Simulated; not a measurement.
# Simulated STM of Ag(111)-c(4x2)-P, fcc site

Aim: Tersoff-Hamann images and vacuum spectra of Ag(111)-c(4x2)-P, fcc site.

Method: plane-wave DFT, PBEsol, built-in PAW, in the first sound run; inputs show where later runs differ.

## (1) Starting point

The cell holds 17 atoms: 16 Ag and 1 P. Its edges and angles: a = 5.784 Å, b = 5.009 Å, c = 26.038 Å, α = 90.0°, β = 90.0°, γ = 90.0°. Vacuum lies along c.

## (2) Relaxation

The structure is relaxed first, because levels and dipoles at a surface follow the positions of the outer atoms.

Input file input.yaml:

```yaml
crystal:
  lattice:
    - [5.7841334701, 0.0, 0.0]
    - [0.0, 5.009206524, 0.0]
    - [0.0, 0.0, 26.0376484837]
  atoms:
    - { symbol: Ag, position: [0.0, 0.0, 0.3264503707] }
    - { symbol: Ag, position: [0.25, 0.5, 0.3264503707] }
    - { symbol: Ag, position: [0.5, 0.0, 0.3264503707] }
    - { symbol: Ag, position: [0.75, 0.5, 0.3264503707] }
    - { symbol: Ag, position: [0.0, 0.66666667, 0.4171406879] }
    - { symbol: Ag, position: [0.25, 0.16666667, 0.4171406879] }
    - { symbol: Ag, position: [0.5, 0.66666667, 0.4171406879] }
    - { symbol: Ag, position: [0.75, 0.16666667, 0.4171406879] }
    - { symbol: Ag, position: [0.0, 0.33333333, 0.5078310052] }
    - { symbol: Ag, position: [0.25, 0.83333333, 0.5078310052] }
    - { symbol: Ag, position: [0.5, 0.33333333, 0.5078310052] }
    - { symbol: Ag, position: [0.75, 0.83333333, 0.5078310052] }
    - { symbol: Ag, position: [0.0, 0.0, 0.5985213224] }
    - { symbol: Ag, position: [0.25, 0.5, 0.5985213224] }
    - { symbol: Ag, position: [0.5, 0.0, 0.5985213224] }
    - { symbol: Ag, position: [0.75, 0.5, 0.5985213224] }
    - { symbol: P, position: [0.25, 0.1666666667, 0.6735496293] }
kpoints:
  mp_grid: { grid: [5, 6, 1] }
hamiltonian:
  xc: pbesol
scf:
  occupations: { method: fermi_dirac, width: 0.1 }
  convergence: { dr2_threshold: 1.0e-08 }
efield:
  axis: 3
  dipole_correction: true
  ramp_position: 0.97
  ramp_width: 0.06
relax:
  f_tol: 0.015
  max_steps: 90
  constraints: [{ sites: [0, 1, 2, 3, 4, 5, 6, 7] }]
output:
  write_potential: true
  write_density: true
  volumetric_format: npy
```

The run is started by

```sh
> dft run input.yaml --threads 4 --pin off --max-ram 12288MiB --backend cpu --events-out ev --progress --plain --runs-dir out
```

Numbers of over 12 decimals in the logs are rounded to 6 here.

The program printed:

```text
Engine: dft, x86_64-unknown-linux-gnu
Pseudopotentials: kind: paw
Pseudopotential: Ag, paw, valence charge 19, recommended cutoff 420 eV (normal), Ag.paw
Pseudopotential: P, paw, valence charge 5, recommended cutoff 420 eV (normal), P.paw
Functional definition: PBEsol
  exchange = pbesol_x
  correlation = pbesol_c
Crystal: 17 atoms, lattice volume = 754.413 Å³
Basis set: ecut = 420 eV, 14761 PW (Γ), exchange–correlation on 80×72×360 points (8 copies of the dense FFT grid, shifted against one another)
Bands: 186, of which v1, the nominal top of the filled ones, is band 155 counted from 1 (154 counted from 0)
Symmetry: 2 space group operations
Space group: Pm (ITA 6), of the structure as read, at distance tolerance 9.1e-5 Å
k-points: 12 of 30 (time reversal used)
Non-local potential: Ag, projectors of the file, l = 0: 3, l = 1: 2, l = 2: 2, l = 3: 1
Non-local potential: P, projectors of the file, l = 0: 2, l = 1: 2, l = 2: 2
PAW form: soft (Blöchl's): semilocal exchange-correlation on the pseudo side does not see the compensation charge
PAW frozen core: Ag, regenerated for the run's functional, and the local potential with it (the file was generated under x = pbe(κ = 0.804, μ = 0.219515), c = pbe(β = 0.066725))
PAW frozen core: P, regenerated for the run's functional, and the local potential with it (the file was generated under x = pbe(κ = 0.804, μ = 0.219515), c = pbe(β = 0.066725))
PAW one-centre angular grid: Ag, 590 points (default); XC on 64 Gauss nodes
PAW one-centre angular grid: P, 110 points (default); XC on 64 Gauss nodes
Initial density: superposition of atomic densities (neutral atoms: chi_scale 0, normalization atom), corrected by the library's trained network
Initial wavefunctions: pseudopotential atomic-orbital guess
Functional: x = pbesol(κ = 0.804, μ = 0.123457), c = pbesol(β = 0.046)
SCF iter   1: F=—  HF=-121091.530772 eV  |F-HF|=—  |Δ(HF+E_count)|=         —  Δρ=5.85e-3  dr2=3.45e-1  ethr=1.77e-3  p=-0.131 e·Å  D=-3.15e-2 V/Å  ΔV_dip=0.82 eV  dr2_dipole=2.77e-2  V_vac-E_F(+/−)=5.32/4.50 eV  ⟨swp⟩=7.0  Hψ=9002  notcnv=0  defer=178
efield: sawtooth ramp at fractional position 0.9700 (set: `efield.ramp_position`, or a place that a band, a saddle search or an elastic batch's reference lends), width 0.0600; the density the first Hamiltonian is built on has a dipole p = -0.131 e·Å; the dipole correction subtracts the counter field D = -3.15e-2 V/Å, which shifts the + side's vacuum level by +0.82 eV against the − side's; the planar-averaged density in the ramp window peaks in size at 8.4e-6 e/Å³
preconditioner: auto → LDOS  [metal: Δε(μ)=0.061 eV  Ē_g=9.117 eV  σ=0.100 eV  W_gap=0.15  n_scr=152 (ndim 8)  ℏωp=18.2 eV  f_vac=0.572  D(μ)=5.94/eV (n_scr^D=18)  β→1.0]
SCF iter   2: F=—  HF=-121091.611573 eV  |F-HF|=—  |Δ(HF+E_count)|=   8.08e-2  Δρ=8.66e-3  dr2=4.60e-1  ethr=1.12e-4  p=-0.127 e·Å  D=-3.04e-2 V/Å  ΔV_dip=0.79 eV  dr2_dipole=2.75e-3  V_vac-E_F(+/−)=5.42/4.62 eV  ⟨swp⟩=2.2  Hψ=4583  notcnv=0  defer=220
SCF iter   3: F=—  HF=-121091.480516 eV  |F-HF|=—  |Δ(HF+E_count)|=   1.31e-1  Δρ=1.39e-3  dr2=1.32e-2  ethr=1.12e-4  p=-0.132 e·Å  D=-3.18e-2 V/Å  ΔV_dip=0.83 eV  dr2_dipole=1.92e-4  V_vac-E_F(+/−)=5.42/4.59 eV  ⟨swp⟩=2.1  Hψ=3759  notcnv=0  defer=220
SCF iter   4: F=—  HF=-121091.476671 eV  |F-HF|=—  |Δ(HF+E_count)|=   3.84e-3  Δρ=3.41e-4  dr2=1.09e-3  ethr=4.28e-6  p=-0.134 e·Å  D=-3.22e-2 V/Å  ΔV_dip=0.84 eV  dr2_dipole=2.06e-5  V_vac-E_F(+/−)=5.43/4.59 eV  ⟨swp⟩=4.0  Hψ=5611  notcnv=0  defer=217
SCF iter   5: F=—  HF=-121091.476456 eV  |F-HF|=—  |Δ(HF+E_count)|=   2.16e-4  Δρ=8.36e-5  dr2=7.15e-5  ethr=3.52e-7  p=-0.135 e·Å  D=-3.24e-2 V/Å  ΔV_dip=0.84 eV  dr2_dipole=3.04e-6  V_vac-E_F(+/−)=5.44/4.59 eV  ⟨swp⟩=2.2  Hψ=3352  notcnv=0  defer=217
SCF iter   6: F=—  HF=-121091.476567 eV  |F-HF|=—  |Δ(HF+E_count)|=   1.11e-4  Δρ=2.18e-5  dr2=3.76e-6  ethr=2.31e-8  p=-0.136 e·Å  D=-3.26e-2 V/Å  ΔV_dip=0.85 eV  dr2_dipole=5.41e-8  V_vac-E_F(+/−)=5.44/4.59 eV  ⟨swp⟩=2.0  Hψ=3111  notcnv=0  defer=217
SCF iter   7: F=—  HF=-121091.476513 eV  |F-HF|=—  |Δ(HF+E_count)|=   5.38e-5  Δρ=1.01e-5  dr2=8.14e-7  ethr=1.22e-9  p=-0.136 e·Å  D=-3.27e-2 V/Å  ΔV_dip=0.85 eV  dr2_dipole=4.19e-8  V_vac-E_F(+/−)=5.44/4.59 eV  ⟨swp⟩=3.8  Hψ=4967  notcnv=0  defer=217
SCF iter   8: F=—  HF=-121091.476513 eV  |F-HF|=—  |Δ(HF+E_count)|=   1.88e-7  Δρ=3.07e-6  dr2=9.39e-8  ethr=2.64e-10  p=-0.137 e·Å  D=-3.27e-2 V/Å  ΔV_dip=0.85 eV  dr2_dipole=3.70e-9  V_vac-E_F(+/−)=5.44/4.59 eV  ⟨swp⟩=2.1  Hψ=3120  notcnv=0  defer=217
SCF iter   9: F=—  HF=-121091.476513 eV  |F-HF|=—  |Δ(HF+E_count)|=   6.08e-8  Δρ=1.15e-6  dr2=1.37e-8  ethr=3.04e-11  p=-0.137 e·Å  D=-3.28e-2 V/Å  ΔV_dip=0.85 eV  dr2_dipole=1.71e-10  V_vac-E_F(+/−)=5.44/4.59 eV  ⟨swp⟩=2.2  Hψ=3238  notcnv=0  defer=217
SCF iter  10: F=-121091.476513 eV  HF=-121091.476513 eV  |F-HF|=8.12e-9  |Δ(HF+E_count)|=   9.63e-9  Δρ=2.91e-7  dr2=1.10e-9  ethr=3.24e-12  p=-0.137 e·Å  D=-3.28e-2 V/Å  ΔV_dip=0.85 eV  dr2_dipole=6.76e-11  V_vac-E_F(+/−)=5.44/4.59 eV  ⟨swp⟩=8.2  Hψ=13012  notcnv=0
SCF 1 converged in 10 iterations: F = -121091.476513 eV  dr2 = 1.10e-9
  greatest PAW one-centre occupation: 1.001 electrons in one spin orbital (limit 2), on the Ag atom at site 14 (counted from 0), in its partial waves of l = 0
relax step   1: F+E_penalty+E_count = -121091.47651337 eV  Δ(F+E_penalty+E_count) = +0.000e0 eV  max|allowed force component| = 2.040e0 eV/Å  Δτ_max = 0.0000 Å  (10 SCF iters, accepted)
Initial density: handed on by an earlier stage of this run
Initial wavefunctions: those handed on with the density
iter 1 solved again at ethr=2.22e-5 eV; its pass at ethr=3.10e-3 eV (dr2=6.86e-2 eV) is discarded
SCF iter   1: F=—  HF=-121091.796250 eV  |F-HF|=—  |Δ(HF+E_count)|=         —  Δρ=2.31e-3  dr2=5.34e-2  ethr=2.22e-5  p=-0.137 e·Å  D=-3.28e-2 V/Å  ΔV_dip=0.85 eV  dr2_dipole=2.01e-5  V_vac-E_F(+/−)=5.44/4.59 eV  ⟨swp⟩=2.0  Hψ=8435  notcnv=0  defer=214
efield: sawtooth ramp at fractional position 0.9700 (set: `efield.ramp_position`, or a place that a band, a saddle search or an elastic batch's reference lends), width 0.0600; the density the first Hamiltonian is built on has a dipole p = -0.137 e·Å; the dipole correction subtracts the counter field D = -3.28e-2 V/Å, which shifts the + side's vacuum level by +0.85 eV against the − side's; the planar-averaged density in the ramp window peaks in size at 2.3e-6 e/Å³
[...]
relax step   4: F+E_penalty+E_count = -121091.90134664 eV  Δ(F+E_penalty+E_count) = -8.092e-3 eV  max|allowed force component| = 2.507e-2 eV/Å  Δτ_max = 0.0631 Å  (8 SCF iters, accepted)
SCF iter   1: F=—  HF=-121091.902288 eV  |F-HF|=—  |Δ(HF+E_count)|=         —  Δρ=3.72e-4  dr2=1.08e-3  ethr=3.17e-6  p=-0.117 e·Å  D=-2.82e-2 V/Å  ΔV_dip=0.73 eV  dr2_dipole=6.25e-5  V_vac-E_F(+/−)=5.36/4.63 eV  ⟨swp⟩=3.2  Hψ=5763  notcnv=0  defer=219
efield: sawtooth ramp at fractional position 0.9700 (set: `efield.ramp_position`, or a place that a band, a saddle search or an elastic batch's reference lends), width 0.0600; the density the first Hamiltonian is built on has a dipole p = -0.117 e·Å; the dipole correction subtracts the counter field D = -2.82e-2 V/Å, which shifts the + side's vacuum level by +0.73 eV against the − side's; the planar-averaged density in the ramp window peaks in size at 1.2e-6 e/Å³
preconditioner: auto → LDOS  [metal: Δε(μ)=0.073 eV  Ē_g=9.352 eV  σ=0.100 eV  W_gap=0.18  n_scr=152 (ndim 8)  ℏωp=18.2 eV  f_vac=0.581  D(μ)=5.40/eV (n_scr^D=14)  β→1.0]
SCF iter   2: F=—  HF=-121091.902172 eV  |F-HF|=—  |Δ(HF+E_count)|=   1.16e-4  Δρ=3.02e-4  dr2=9.86e-4  ethr=3.51e-7  p=-0.116 e·Å  D=-2.79e-2 V/Å  ΔV_dip=0.73 eV  dr2_dipole=9.00e-5  V_vac-E_F(+/−)=5.35/4.63 eV  ⟨swp⟩=2.1  Hψ=4428  notcnv=0  defer=219
SCF iter   3: F=—  HF=-121091.901910 eV  |F-HF|=—  |Δ(HF+E_count)|=   2.62e-4  Δρ=3.57e-5  dr2=1.14e-5  ethr=3.19e-7  p=-0.117 e·Å  D=-2.80e-2 V/Å  ΔV_dip=0.73 eV  dr2_dipole=1.36e-6  V_vac-E_F(+/−)=5.36/4.63 eV  ⟨swp⟩=2.0  Hψ=3655  notcnv=0  defer=219
SCF iter   4: F=—  HF=-121091.901922 eV  |F-HF|=—  |Δ(HF+E_count)|=   1.23e-5  Δρ=2.35e-5  dr2=4.29e-6  ethr=3.68e-9  p=-0.117 e·Å  D=-2.80e-2 V/Å  ΔV_dip=0.73 eV  dr2_dipole=8.83e-8  V_vac-E_F(+/−)=5.36/4.63 eV  ⟨swp⟩=3.0  Hψ=4927  notcnv=0  defer=219
SCF iter   5: F=—  HF=-121091.901922 eV  |F-HF|=—  |Δ(HF+E_count)|=   5.14e-7  Δρ=8.14e-6  dr2=5.95e-7  ethr=1.39e-9  p=-0.117 e·Å  D=-2.80e-2 V/Å  ΔV_dip=0.73 eV  dr2_dipole=7.34e-9  V_vac-E_F(+/−)=5.36/4.63 eV  ⟨swp⟩=2.0  Hψ=3682  notcnv=0  defer=219
SCF iter   6: F=—  HF=-121091.901922 eV  |F-HF|=—  |Δ(HF+E_count)|=   3.01e-8  Δρ=2.17e-6  dr2=3.82e-8  ethr=1.93e-10  p=-0.117 e·Å  D=-2.80e-2 V/Å  ΔV_dip=0.73 eV  dr2_dipole=8.52e-11  V_vac-E_F(+/−)=5.36/4.63 eV  ⟨swp⟩=2.0  Hψ=3662  notcnv=0  defer=219
SCF iter   7: F=-121091.901922 eV  HF=-121091.901922 eV  |F-HF|=1.05e-8  |Δ(HF+E_count)|=   1.47e-8  Δρ=5.50e-7  dr2=2.83e-9  ethr=3.24e-12  p=-0.117 e·Å  D=-2.80e-2 V/Å  ΔV_dip=0.73 eV  dr2_dipole=1.74e-10  V_vac-E_F(+/−)=5.36/4.63 eV  ⟨swp⟩=9.0  Hψ=14632  notcnv=0
SCF 5 converged in 7 iterations: F = -121091.901922 eV  dr2 = 2.83e-9
relax step   5: F+E_penalty+E_count = -121091.90192193 eV  Δ(F+E_penalty+E_count) = -5.753e-4 eV  max|allowed force component| = 7.114e-3 eV/Å  Δτ_max = 0.0184 Å  (7 SCF iters, accepted)
NSCF: frozen V_eff on 12 k-points
the band table was solved once a step of the walk had ended and its energy, with any forces and stress, was formed, with the checks that follow a solve (11161 applications of the Hamiltonian). They found nothing against the state; the energy, forces and stress were not computed again (output.eigenvalues in the input reference)
WARN: The output density's exchange-correlation potential varies sharply where the density is thin. Do not read a vacuum level from v_tot or v_xc, or from such a field of the output density. On a cell that repeats whose density bears no net charge and no dipole along the vacuum's axis use v_es (v_loc + v_h of the components); under efield.dipole_correction with no amplitude use v_es + v_field, which holds any externa [...]
SCF converged after 7 iterations
Free energy (F): -121091.901922 eV
Harris-Foulkes:  -121091.901922 eV  (|F-HF|=1.05e-8)
Internal energy: -121091.724791 eV  (E = F + TS)
E sigma→0 (E₀):  -121091.813356 eV
Entropy (-TS):   -0.177131 eV (-10.419 meV/atom)
Fermi energy:    3.316738 eV
Dipole field:    D = -0.027994 V/Å  (p = -0.116711 e·Å, saw-weighted, corrected)
Work function:   Φ+ = 5.3564 eV   Φ− = 4.6275 eV
Levels:          The Fermi level and band energies are counted from a zero that moves with the ramp; work functions are not
--- Per-component energies (eV) ---
  E_band       = -7993.863661
  E_kinetic    = 8502.086192
  E_local      = -570098.542374  (includes V_loc(G=0)·N_el)
  E_nonlocal   = 1355.488331
  E_hartree    = 281323.016185
  E_xc         = -2993.372692
  E_vxc        = -3801.638201  (∫ρ·V_xc dr)
  E_paw        = -61908.069996  (= ΣΔE_a)
  E_vpaw       = -6589.268745  (= ΣTr[D̂ρ^β])
  E_aug_tail   = 0.004781  (compensation charges beyond the density's cutoff)
  E_efield     = 0.001634  (sawtooth field / dipole correction)
  E_vefield    = -8.036392  (∫n·V_field dr)
  E_ewald      = 222722.453228
  E_core_change = 5.209921  (= ΣΔE_core)
  E_smearing   = -0.177131  (= −TS)
  E_closure    = -0.000000  (closes the sum)
  Σ components = -121091.901922   (vs F -121091.901922, Δ=0.00e0)
--- Forces (eV/Å), atoms counted from 1 ---
  atom   1  Ag    -0.04032344    -0.01340226     0.15295911
  atom   2  Ag     0.00000000     0.01846770     0.14690929
  atom   3  Ag     0.04032344    -0.01340226     0.15295911
  atom   4  Ag     0.00000000     0.00984297     0.16464722
  atom   5  Ag    -0.03872892    -0.01038074    -0.18402712
  atom   6  Ag     0.00000000     0.01254298    -0.16260214
  atom   7  Ag     0.03872892    -0.01038074    -0.18402712
  atom   8  Ag     0.00000000     0.00855225    -0.09311069
  atom   9  Ag    -0.00120613     0.00043278    -0.00133061
  atom  10  Ag     0.00000000    -0.00081292     0.00260872
  atom  11  Ag     0.00120613     0.00043278    -0.00133061
  atom  12  Ag     0.00000000    -0.00041474    -0.00066691
  atom  13  Ag    -0.00015868    -0.00166216     0.00323019
  atom  14  Ag     0.00000000     0.00432527     0.00498997
  atom  15  Ag     0.00015868    -0.00166216     0.00323019
  atom  16  Ag     0.00000000     0.00463500    -0.00393392
  atom  17  P      0.00000000    -0.00711414    -0.00053885
  max |Σ_I F_I| component: 3.42e-5 eV/Å
--- Band table (eV; the first three rows and the last of 12) ---
  k-point 0: bands = [... 151 lower, 2.7915, 3.0635, 3.2817, 3.5242, 3.8658, 4.1545, 4.1767, 4.5348, ... 27 higher]
  k-point 1: bands = [... 151 lower, 2.6050, 2.8926, 3.0955, 3.2479, 3.4758, 4.0266, 4.1228, 4.7283, ... 27 higher]
  k-point 2: bands = [... 151 lower, 2.6251, 2.7780, 3.1869, 3.2763, 3.5683, 4.0704, 4.0893, 4.4985, ... 27 higher]
  k-point 11: bands = [... 151 lower, 1.5588, 1.6793, 2.1724, 2.3231, 2.8678, 3.1086, 3.9741, 4.0653, ... 27 higher]
--- Relaxed structure (5 steps of the walk, 5 accepted, 0 SCFs on fresh bases) ---
  F+E_penalty+E_count = -121091.90192193 eV   max|allowed force component| = 7.114e-3 eV/Å
  atoms:
    - { symbol: Ag, position: [0.0, 0.0, 0.326450] }
    - { symbol: Ag, position: [0.25, 0.5, 0.326450] }
    - { symbol: Ag, position: [0.5, 0.0, 0.326450] }
    - { symbol: Ag, position: [0.75, 0.5, 0.326450] }
    - { symbol: Ag, position: [0.0, 0.66666667, 0.417141] }
    - { symbol: Ag, position: [0.25, 0.16666667, 0.417141] }
    - { symbol: Ag, position: [0.5, 0.66666667, 0.417141] }
    - { symbol: Ag, position: [0.75, 0.16666667, 0.417141] }
    - { symbol: Ag, position: [0.00149914, 0.336262, 0.506112] }
    - { symbol: Ag, position: [0.25, 0.835308, 0.505330] }
    - { symbol: Ag, position: [0.498501, 0.336262, 0.506112] }
    - { symbol: Ag, position: [0.75, 0.831028, 0.505324] }
    - { symbol: Ag, position: [-0.012085, -0.00605467, 0.593783] }
    - { symbol: Ag, position: [0.25, 0.524357, 0.597998] }
    - { symbol: Ag, position: [0.512085, -0.00605467, 0.593783] }
    - { symbol: Ag, position: [0.75, 0.491769, 0.595560] }
    - { symbol: P, position: [0.25, 0.155203, 0.656238] }
```

Run time: 2.6 min. Hardware: 4 threads of Intel Xeon Platinum 8488C (Sapphire Rapids), shared host; peak memory 3.2 GiB; 9.7 min of CPU time.

Step by step:

```tsv
step	energy less that of the first step (eV)	largest force component (eV/Å)
1	0.0000	2.0401
2	-0.3085	0.9554
3	-0.4167	0.0990
4	-0.4248	0.0251
5	-0.4254	0.0071
```

The run keeps the 2 symmetry operations that it works with, so distortions that break them were not tested.

The atoms that moved most (Å):

```tsv
atom	dx	dy	dz	length
P17	0.000	-0.057	-0.451	0.454
Ag15	0.070	-0.030	-0.123	0.145
Ag13	-0.070	-0.030	-0.123	0.145
Ag14	0.000	0.122	-0.014	0.123
Ag16	0.000	-0.041	-0.077	0.087
Ag12	0.000	-0.012	-0.065	0.066
Ag10	0.000	0.010	-0.065	0.066
Ag9	0.009	0.015	-0.045	0.048
```

Numbers from this step:

- energy at zero smearing: -121091.8134 eV
- work function, upper face: 5.356 eV
- work function, lower face: 4.627 eV
- dipole along the normal: -0.1167 e·Å
- step between the vacuum levels: 0.7289 eV

The relaxation took 5 steps and lowered the energy by 0.43 eV; the largest force on the free atoms ends at 0.0071 eV/Å.

The work function of the upper face is 5.36 eV.

(Part 1 of 3 ends here.)

[Logs are printed without paths, hosts, clocks, repeated set-up lines and the standing remarks that a program may print on its own settings, such as how far it seeks lower states.]

[Hosts, paths, dates, database ids (printed as entryN), source tags and the programs' standing remarks are cut or masked in the printed files.]
